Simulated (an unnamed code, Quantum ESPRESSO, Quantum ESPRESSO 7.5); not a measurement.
## Work function of Li(110), 5 layers, one monolayer of Al on hollow sites

Aim: the work function of each face of Li(110), 5 layers, one monolayer of Al on hollow sites, and how it moves with functional, pseudopotentials and boundary condition.

Main program and level: Quantum ESPRESSO 7.5; plane-wave DFT, PBE, GBRV ultrasoft pseudopotentials (geometry and cross-check by the unnamed code with PAW datasets; geometry under PBE).

This is a report of a sequence of runs, with most program output left out.

## Step 1: Starting point

The cell holds 6 atoms: 5 Li and 1 Al. Cell: a = 3.022 Å, b = 3.022 Å, c = 28.871 Å, α = 90.0°, β = 90.0°, γ = 70.5°. It derives from Li. Vacuum lies along c.

## Step 2: Geometry from the unnamed code

A relaxation in the unnamed code fixes the structure of this slab for the runs on it.

Contents of input.yaml:

```yaml
crystal:
  lattice:
    - [2.4678026663, -1.745, 0.0]
    - [2.4678026663, 1.745, 0.0]
    - [0.0, 0.0, 28.8712106654]
  atoms:
    - { symbol: Li, position: [0.0, 0.0, 0.2874836146] }
    - { symbol: Li, position: [0.5, 0.5, 0.3729598593] }
    - { symbol: Li, position: [0.0, 0.0, 0.4584361039] }
    - { symbol: Li, position: [0.5, 0.5, 0.5439123486] }
    - { symbol: Li, position: [0.0, 0.0, 0.6293885932] }
    - { symbol: Al, position: [0.34, 0.34, 0.6931054125] }
kpoints:
  mp_grid: { grid: [8, 8, 1] }
hamiltonian:
  xc: pbe
scf:
  occupations: { method: fermi_dirac, width: 0.1 }
  convergence: { dr2_threshold: 1.0e-08 }
efield:
  axis: 3
  dipole_correction: true
  ramp_position: 0.97
  ramp_width: 0.04
relax:
  f_tol: 0.01
  constraints: [{ sites: [0, 1, 2] }]
output:
  write_potential: true
  write_density: true
  volumetric_format: npy
```

Run with:

```
$ dft run input.yaml --threads 2 --pin off --max-ram 4096MiB --backend cpu --events-out ev --progress --plain --runs-dir out
```

Elapsed: 18 s, on 2 threads of Arm Neoverse V2, shared host; peak memory 0.43 GiB; 35 s of CPU time.

Relaxation path:

| step | energy less that of the first step (eV) | largest force component (eV/Å) |
| --- | --- | --- |
| 1 | 0.0000 | 0.7027 |
| 2 | -0.1068 | 0.1125 |
| 3 | -0.1215 | 0.0213 |
| 4 | -0.1231 | 0.0183 |
| 5 | -0.1234 | 0.0026 |
| 6 | -0.1234 | 0.0015 |

The atoms that moved most (Å):

| atom | dx | dy | dz | length |
| --- | --- | --- | --- | --- |
| Al6 | 0.253 | 0.000 | 0.236 | 0.346 |
| Li5 | -0.128 | 0.000 | -0.090 | 0.157 |
| Li4 | -0.076 | 0.000 | -0.066 | 0.101 |

The relaxation lowers the energy by 21 meV an atom. Held were the atoms numbered 1, 2 and 3; the forces quoted are those on the free ones.

This step gave:

- free energy: -1560.1047 eV
- energy at zero smearing: -1560.0534 eV
- smearing term TS: 0.1026 eV
- Fermi energy: -0.9542 eV
- symmetry operations: 2
- work function of the upper face: 4.318 eV
- work function of the lower face: 3.258 eV
- dipole along the normal: -0.05045 e·Å

## Step 3: SCF with pw.x

The two faces differ, so the slab has a dipole. tefield with eamp = 0 and dipfield cancel the false field of the periodic images; the ramp (emaxpos, eopreg) must lie in the vacuum. pw.x drops all symmetry for this, which costs k-points.

Level of this step: plane-wave DFT, PBE, GBRV ultrasoft pseudopotentials (Quantum ESPRESSO 7.5).

Contents of scf.in:

```
&control
  prefix = 'scf'
  outdir = './out'
  pseudo_dir = './pseudo'
  calculation = 'scf'
  tprnfor = .true.
  tefield = .true.
  dipfield = .true.
/
&system
  ibrav = 0
  nat = 6
  ntyp = 2
  ecutwfc = 40
  ecutrho = 200
  occupations = 'smearing'
  smearing = 'mv'
  degauss = 0.02
  edir = 3
  emaxpos = 0.97
  eopreg = 0.04
  eamp = 0.0
/
&electrons
  conv_thr = 1e-07
  mixing_beta = 0.4
  electron_maxstep = 120
  mixing_mode = 'local-TF'
/
ATOMIC_SPECIES
  Li  6.9400  li_pbe_v1.4.uspp.F.UPF
  Al  26.9815  al_pbe_v1.uspp.F.UPF
CELL_PARAMETERS angstrom
  2.46780266630000 -1.74500000000000 0.00000000000000
  2.46780266630000 1.74500000000000 0.00000000000000
  0.00000000000000 0.00000000000000 28.87121066540000
ATOMIC_POSITIONS crystal
  Li  0.000000000000 0.000000000000 0.287483614600
  Li  0.500000000000 0.500000000000 0.372959859300
  Li  0.000000000000 0.000000000000 0.458436103900
  Li  0.484532965065 0.484532965065 0.541643534801
  Li  -0.025977830422 -0.025977830422 0.626266109717
  Al  0.391323315581 0.391323315581 0.701278895243
K_POINTS automatic
  8 8 1 0 0 0
```

Run with:

```
$ OMP_NUM_THREADS=1 mpirun -n 2 pw.x -nk 2 -in scf.in > scf.out
```

This step gave:

- free energy: -1074.8967 eV
- Fermi energy: -0.9912 eV
- dipole along the normal: -0.05049 e·Å

The run needed 47 iterations to bring the estimated error under 1e-07 Ry; the largest force on any atom, held or free, is 0.10 eV/Å.

## Step 4: Potential by pp.x

The vacuum level is read from the electrostatic potential (plot_num = 11), averaged over planes.

Contents of pot.in:

```
&inputpp
  prefix = 'scf'
  outdir = './out'
  filplot = 'pot.dat'
  plot_num = 11
/
```

Run with:

```
$ OMP_NUM_THREADS=1 mpirun -n 2 pp.x -in pot.in > pot.out
```

Numbers from this step:

* work function of the upper face: 4.323 eV
* slope of the potential above: 2.53e-4 eV/Å
* upper vacuum line continued to the top atoms, over the Fermi level: 4.321 eV
* work function of the lower face: 3.262 eV
* slope of the potential below: -7.11e-4 eV/Å
* lower vacuum line continued to the bottom atoms, over the Fermi level: 3.258 eV

The potential energy, planar mean oscillates, so the rows of the table below give means over windows of 1 Å about each position, cut where the curve ends. Its maxima inside the range that stand out by 2 % of the span (Å: eV): 9.5: 1.84, 12.0: 1.87, 14.4: 1.73, 16.9: 1.75, 18.9: 0.736, 27.5: 4.32. Its minima: 8.2: -2.72, 10.7: -2.44, 13.3: -2.35, 15.6: -2.36, 18.0: -2.15, 20.2: -11.0.

Electrostatic potential energy of an electron, with the sawtooth; zero at the Fermi level. The potential energy, planar mean by z; means over each step:

z (Å), potential energy, planar mean (eV) and a bar from the least value:
```
        0        3.3 ############################
        1        3.3 ###########################
        2        3.3 ###########################
        3        3.3 ###########################
        4        3.3 ###########################
        5        3.2 ###########################
        6        3.0 ###########################
        7        1.8 ########################
        8       -1.8 ###############
        9        0.2 ####################
       10        0.4 #####################
       11       -1.5 ################
       12        1.5 #######################
       13       -1.5 ################
       14        0.4 #####################
       15        0.0 ###################
       16       -1.1 #################
       17        1.3 #######################
       18       -1.6 ################
       19       -0.1 ###################
       20       -8.1 
       21       -2.7 #############
       22        3.5 ############################
       23        4.2 ##############################
       24        4.3 ##############################
       25        4.3 ##############################
       26        4.3 ##############################
       27        4.3 ##############################
       28        4.2 ##############################
```

Electrostatic potential energy in the ca plane at fractional y = 0.000, with atoms of Li within 0.2 Å of it. With pseudopotentials it is smooth inside the atoms' cores, unlike the true potential.

Ten even steps from '0' (-14 eV) to '9' (4 eV), each cell a mean:
```
88862002688888887300057888899999999999999999
88875335788888887621367877889999999999999999
88887777888888888766778766788999999999999999
88988888898888888888888765678999999999999999
88988778888888898888888766688999999999999999
88886556888888888766788877789999999999999999
88863003688888887621368888899999999999999999
98861001588999887300057889999999999999999999
```
Columns run along c (16.0 Å, from fractional 0.39 to 0.94 of the cell; values clipped at the 3rd and 97th percentile), rows up along a (3.0 Å). Atoms in or near the plane, at fractional coordinates: Li at (0.46, 0.00), Li at (0.63, 0.97).

The vacuum is flat to 0.7 meV/Å, so its level is well defined. Inside the slab the curve depends on the local part of the pseudopotentials; only the vacuum level has a meaning of its own.

## Step 5: Planar and running averages

average.x takes the planar mean and smooths it over a window of one repeat.

Contents of avg.in:

```
1
pot.dat
1.0
468
3
4.6634711690
```

Run with:

```
$ OMP_NUM_THREADS=1 average.x < avg.in > avg.out
```

Read from the output:

* average.x's running mean inside the slab, on the run's own zero: -1.135 eV
* mean potential by an exact Fourier window inside the slab, on the run's own zero: -1.135 eV

The potential energy (planar mean) oscillates, so the rows of the table below give means over windows of 1 Å about each position, cut where the curve ends. Its maxima inside the range that stand out by 2 % of the span (Å: eV): 9.5: 1.85, 12.0: 1.87, 14.4: 1.73, 16.8: 1.75, 19.0: 0.739, 27.9: 4.32. Its minima: 8.2: -2.73, 10.7: -2.44, 13.3: -2.35, 15.7: -2.37, 18.1: -2.16, 20.2: -11.1.

Electrostatic potential energy of an electron, with the sawtooth; zero at the Fermi level; window 2.4678 Å. Potential energy against z; means over each step:

| z (Å) | planar mean (eV) | running mean (eV) |
| --- | --- | --- |
| 0 | 3.34 | 3.56 |
| 1 | 3.26 | 3.33 |
| 2 | 3.26 | 3.26 |
| 3 | 3.26 | 3.26 |
| 4 | 3.26 | 3.25 |
| 5 | 3.23 | 3.18 |
| 6 | 3.02 | 2.78 |
| 7 | 1.84 | 1.18 |
| 8 | -1.80 | -0.303 |
| 9 | 0.169 | -0.306 |
| 10 | 0.449 | -0.183 |
| 11 | -1.55 | -0.169 |
| 12 | 1.47 | -0.139 |
| 13 | -1.47 | -0.133 |
| 14 | 0.440 | -0.225 |
| 15 | -0.0463 | -0.222 |
| 16 | -1.12 | -0.181 |
| 17 | 1.28 | -0.160 |
| 18 | -1.62 | -0.325 |
| 19 | -0.0446 | -2.69 |
| 20 | -8.15 | -4.42 |
| 21 | -2.64 | -2.69 |
| 22 | 3.50 | 2.17 |
| 23 | 4.25 | 4.08 |
| 24 | 4.32 | 4.30 |
| 25 | 4.32 | 4.32 |
| 26 | 4.32 | 4.32 |
| 27 | 4.32 | 4.30 |
| 28 | 4.21 | 4.04 |

Where the running mean is not flat inside, average.x's window, rounded to the grid, doesn't match the spacings there.

## Step 6: Density by pp.x

plot_num = 0 writes the valence density.

Contents of rho.in:

```
&inputpp
  prefix = 'scf'
  outdir = './out'
  filplot = 'rho.dat'
  plot_num = 0
/
```

Run with:

```
$ OMP_NUM_THREADS=1 mpirun -n 2 pp.x -in rho.in > rho.out
```

This step gave:

- electrons by integration: 18.00 e

The valence density, planar mean oscillates, so the rows of the table below give means over windows of 2.43 Å about each position, cut where the curve ends. Its maxima inside the range that stand out by 2 % of the span (Å: e/Å³): 8.3: 0.521, 10.7: 0.514, 13.3: 0.507, 15.6: 0.506, 18.1: 0.508, 20.2: 0.165. Its minima: 9.8: 0.0505, 12.2: 0.0508, 14.2: 0.0524, 17.1: 0.0491, 18.7: 0.0848.

Mean over planes. The valence density, planar mean by z; means over each step:

z (Å), valence density, planar mean (e/Å³) and a bar:
```
     1.22      0.000 
     3.65      0.000 
     6.08      0.007 #
     8.51      0.140 ##########################
    10.94      0.142 ##########################
    13.37      0.143 ##########################
    15.80      0.143 ##########################
    18.23      0.163 ##############################
    20.66      0.116 #####################
    23.09      0.005 #
    25.52      0.000
```

Valence density in the ca plane at fractional y = 0.000, with atoms of Li within 0.2 Å of it. It is the smooth field of the valence electrons, not physical close to the nuclei.

Ten steps, logarithmic in the rise over the least value, from '0' (0.00 × 1e0 e/Å³) to '9' (8.96 × 1e0 e/Å³), each cell a mean:
```
00013783101110011279611111110000000000000000
00001221111111100134211111110000000000000000
01100111111101100011111122111000000000000000
11111111111111000000111222211000000000000000
11100001111111000000111222211000000000000000
01001111111111100011111122211000000000000000
00012552101111100134211112111000000000000000
00014995100111011279611111110000000000000000
```
Columns run along c (16.0 Å, from fractional 0.39 to 0.94 of the cell), rows up along a (3.0 Å). Atoms in or near the plane, at fractional coordinates: Li at (0.46, 0.00), Li at (0.63, 0.97).

The density integrates to 18.000 electrons, as the 18 of the input ask.

## Step 7: Projections on atomic orbitals

Projections on atomic orbitals tell which layers and orbitals hold the states near the zero of energy.

Contents of pdos.in:

```
&projwfc
  prefix = 'scf'
  outdir = './out'
  filpdos = 'pdos'
  Emin = -8.991
  Emax = 3.009
  DeltaE = 0.1
  ngauss = 0
  degauss = 0.01
/
```

Run with:

```
$ OMP_NUM_THREADS=1 mpirun -n 2 projwfc.x -in pdos.in > pdos.out
```

Numbers from this step:

- spilling of the projection: 0.0021

Projected DOS an atom over height of the atomic layer and energy from the Fermi level. Columns are the atomic layers from the bottom up.

Values in states/eV, 22 rows by 6 columns, each cell a mean:
```
0.60 0.38 0.39 0.39 0.28 0.57
0.78 0.49 0.48 0.51 0.35 0.59
0.67 0.55 0.54 0.58 0.37 0.72
0.50 0.40 0.44 0.48 0.32 0.68
0.38 0.34 0.39 0.31 0.26 0.56
0.36 0.35 0.29 0.33 0.39 0.86
0.33 0.40 0.41 0.36 0.26 0.44
0.24 0.28 0.22 0.27 0.19 0.23
0.18 0.24 0.22 0.22 0.18 0.38
0.15 0.19 0.17 0.17 0.18 0.34
0.07 0.12 0.14 0.10 0.18 0.50
0.00 0.01 0.01 0.01 0.04 0.15
0.00 0.00 0.00 0.00 0.09 0.33
0.00 0.00 0.00 0.00 0.06 0.21
0.00 0.00 0.00 0.00 0.15 0.50
0.00 0.00 0.00 0.00 0.07 0.20
0.00 0.00 0.00 0.00 0.06 0.18
0.00 0.00 0.00 0.00 0.17 0.41
0.00 0.00 0.00 0.00 0.07 0.14
0.00 0.00 0.00 0.01 0.15 0.26
0.00 0.00 0.00 0.00 0.02 0.02
0.00 0.00 0.00 0.00 0.00 0.00
```
Columns: height of the atomic layer (Å) from 8.3 to 20.2 (not evenly spaced); rows upwards: energy from the Fermi level (eV) from -8.00 to 1.10.

The atomic orbitals miss 0.2 % of the occupied states; for empty states the projections can miss much more.

## Step 8: SCF with pw.x: open boundaries by the effective screening medium

The effective screening medium with bc1 puts vacuum on both sides and removes the images along the normal. The slab must sit about z = 0, symmetry is kept, and the .esm1 file holds the planar potential.

Contents of esm.in:

```
&control
  prefix = 'esm'
  outdir = './out'
  pseudo_dir = './pseudo'
  calculation = 'scf'
  tprnfor = .true.
/
&system
  ibrav = 0
  nat = 6
  ntyp = 2
  ecutwfc = 40
  ecutrho = 200
  occupations = 'smearing'
  smearing = 'mv'
  degauss = 0.02
  assume_isolated = 'esm'
  esm_bc = 'bc1'
/
&electrons
  conv_thr = 1e-07
  mixing_beta = 0.4
  electron_maxstep = 120
  mixing_mode = 'local-TF'
/
ATOMIC_SPECIES
  Li  6.9400  li_pbe_v1.4.uspp.F.UPF
  Al  26.9815  al_pbe_v1.uspp.F.UPF
CELL_PARAMETERS angstrom
  2.46780266630000 -1.74500000000000 0.00000000000000
  2.46780266630000 1.74500000000000 0.00000000000000
  0.00000000000000 0.00000000000000 28.87121066540000
ATOMIC_POSITIONS crystal
  Li  0.000000000000 0.000000000000 -0.206897640322
  Li  0.500000000000 0.500000000000 -0.121421395622
  Li  0.000000000000 0.000000000000 -0.035945151022
  Li  0.484532965065 0.484532965065 0.047262279879
  Li  -0.025977830422 -0.025977830422 0.131884854796
  Al  0.391323315581 0.391323315581 0.206897640322
K_POINTS automatic
  8 8 1 0 0 0
```

Run with:

```
$ OMP_NUM_THREADS=1 mpirun -n 2 pw.x -nk 2 -in esm.in > esm.out
```

Numbers from this step:

* free energy: -1074.8968 eV
* Fermi energy: -3.791 eV
* vacuum line at the lower end of the cell, over the Fermi level: 3.252 eV
* vacuum line at the upper end of the cell, over the Fermi level: 4.330 eV

The potential energy, planar mean oscillates, so the rows of the table below give means over windows of 2.42 Å about each position, cut where the curve ends. Its maxima inside the range that stand out by 2 % of the span (Å: eV): -4.7: 1.85, -2.3: 1.86, 0.1: 1.72, 2.5: 1.74, 4.7: 0.742. Its minima: -6.0: -2.74, -3.5: -2.44, -1.0: -2.36, 1.4: -2.37, 3.8: -2.15, 6.0: -11.0.

Electrostatic potential energy of an electron; zero at the Fermi level. Potential energy, planar mean against z; means over each step:

| z (Å) | potential energy, planar mean (eV) |
| --- | --- |
| -13.23 | 3.25 |
| -10.81 | 3.25 |
| -8.39 | 2.91 |
| -5.97 | -0.481 |
| -3.55 | -0.219 |
| -1.13 | -0.173 |
| 1.29 | -0.209 |
| 3.71 | -0.227 |
| 6.13 | -4.42 |
| 8.55 | 4.04 |
| 10.97 | 4.33 |
| 13.39 | 4.33 |

The vacuum levels are read from the outermost 0.7 Å of the cell on either side.

The run needed 69 iterations to bring the estimated error under 1e-07 Ry; the largest force on any atom, held or free, is 0.10 eV/Å.

The upper level is 4.330 eV against 4.323 eV from the periodic run.

## Step 9: Self-consistent run: PW91, GBRV ultrasoft

The geometry stays; functional or pseudopotentials change.

Level of this step: plane-wave DFT, PW91, GBRV ultrasoft pseudopotentials made under PBE (Quantum ESPRESSO 7.5). input_dft overrides the functional of the files.

gbrv-pw91.in, as its differences from the input of step 8:

```diff
@@ -1,3 +1,3 @@
 &control
-  prefix = 'esm'
+  prefix = 'gbrv-pw91'
   outdir = './out'
@@ -13,2 +13,3 @@
   ecutrho = 200
+  input_dft = 'pw91'
   occupations = 'smearing'
```

Run with:

```
$ OMP_NUM_THREADS=1 mpirun -n 2 pw.x -nk 2 -in gbrv-pw91.in > gbrv-pw91.out
```

This step gave:

| Item | Value |
| --- | --- |
| free energy | -1076.4183 eV |
| Fermi energy | -3.809 eV |
| vacuum line at the lower end of the cell, over the Fermi level | 3.277 eV |
| vacuum line at the upper end of the cell, over the Fermi level | 4.341 eV |

The potential energy, planar mean oscillates, so the rows of the table below give means over windows of 2.42 Å about each position, cut where the curve ends. Its maxima inside the range that stand out by 2 % of the span (Å: eV): -4.7: 1.85, -2.3: 1.85, 0.1: 1.71, 2.5: 1.73, 4.7: 0.734. Its minima: -6.0: -2.73, -3.5: -2.44, -1.0: -2.36, 1.4: -2.38, 3.8: -2.18, 6.0: -11.0.

Electrostatic potential energy of an electron; zero at the Fermi level. Potential energy, planar mean against z; means over each step:

| z (Å) | potential energy, planar mean (eV) |
| --- | --- |
| -13.23 | 3.28 |
| -10.81 | 3.27 |
| -8.39 | 2.93 |
| -5.97 | -0.473 |
| -3.55 | -0.220 |
| -1.13 | -0.180 |
| 1.29 | -0.222 |
| 3.71 | -0.251 |
| 6.13 | -4.40 |
| 8.55 | 4.05 |
| 10.97 | 4.34 |
| 13.39 | 4.34 |

The upper face goes from 4.330 eV (PBE, GBRV) to 4.341 eV, a change of +0.011 eV.

## Step 10: SCF with pw.x: PBE, SPMS norm-conserving

Level of this step: plane-wave DFT, PBE, SPMS norm-conserving pseudopotentials (Quantum ESPRESSO 7.5).

spms-pbe.in, as its differences from the input of step 9:

```diff
@@ -1,3 +1,3 @@
 &control
-  prefix = 'gbrv-pw91'
+  prefix = 'spms-pbe'
   outdir = './out'
@@ -11,5 +11,4 @@
   ntyp = 2
-  ecutwfc = 40
-  ecutrho = 200
-  input_dft = 'pw91'
+  ecutwfc = 60
+  ecutrho = 240
   occupations = 'smearing'
@@ -27,4 +26,4 @@
 ATOMIC_SPECIES
-  Li  6.9400  li_pbe_v1.4.uspp.F.UPF
-  Al  26.9815  al_pbe_v1.uspp.F.UPF
+  Li  6.9400  03_Li_3_1.6_1.6_pbe_v1.0.upf
+  Al  26.9815  13_Al_3_1.9_1.9_pbe_n_v1.0.upf
 CELL_PARAMETERS angstrom
```

Run with:

```
$ OMP_NUM_THREADS=1 mpirun -n 2 pw.x -nk 2 -in spms-pbe.in > spms-pbe.out
```

Numbers from this step:

```
free energy                                                    : -1025.3635 eV
Fermi energy                                                   : -3.792 eV
vacuum line at the lower end of the cell, over the Fermi level : 3.244 eV
vacuum line at the upper end of the cell, over the Fermi level : 4.340 eV
```

The potential energy, planar mean oscillates, so the rows of the table below give means over windows of 2.41 Å about each position, cut where the curve ends. Its maxima inside the range that stand out by 2 % of the span (Å: eV): -4.7: 1.83, -2.2: 1.86, 0.2: 1.72, 2.6: 1.75, 4.7: 0.749. Its minima: -6.0: -5.32, -3.5: -5.02, -1.1: -4.90, 1.4: -4.93, 3.9: -4.64, 6.0: -7.37.

Electrostatic potential energy of an electron; zero at the Fermi level. Potential energy, planar mean against z; means over each step:

| z (Å) | potential energy, planar mean (eV) |
| --- | --- |
| -13.23 | 3.24 |
| -10.82 | 3.24 |
| -8.41 | 2.92 |
| -6.00 | -0.894 |
| -3.59 | -0.630 |
| -1.18 | -0.575 |
| 1.23 | -0.608 |
| 3.64 | -0.583 |
| 6.05 | -3.20 |
| 8.46 | 3.98 |
| 10.87 | 4.34 |
| 13.28 | 4.34 |

The upper face goes from 4.330 eV (PBE, GBRV) to 4.340 eV, a change of +0.010 eV, a small one, from the pseudopotentials and their cutoffs.

[end of part 1 of 2]

[Logs are printed without paths, hosts, clocks, repeated set-up lines and the standing remarks that a program may print on its own settings, such as how far it seeks lower states.]

[Hosts, paths, dates, database ids (printed as entryN), source tags and the programs' standing remarks are cut or masked in the printed files.]

[Maps of the electrostatic potential energy from the unnamed code leave out the sawtooth potential of an applied field or a dipole correction, so their vacuum need not be flat; planar profiles and work functions include it.]
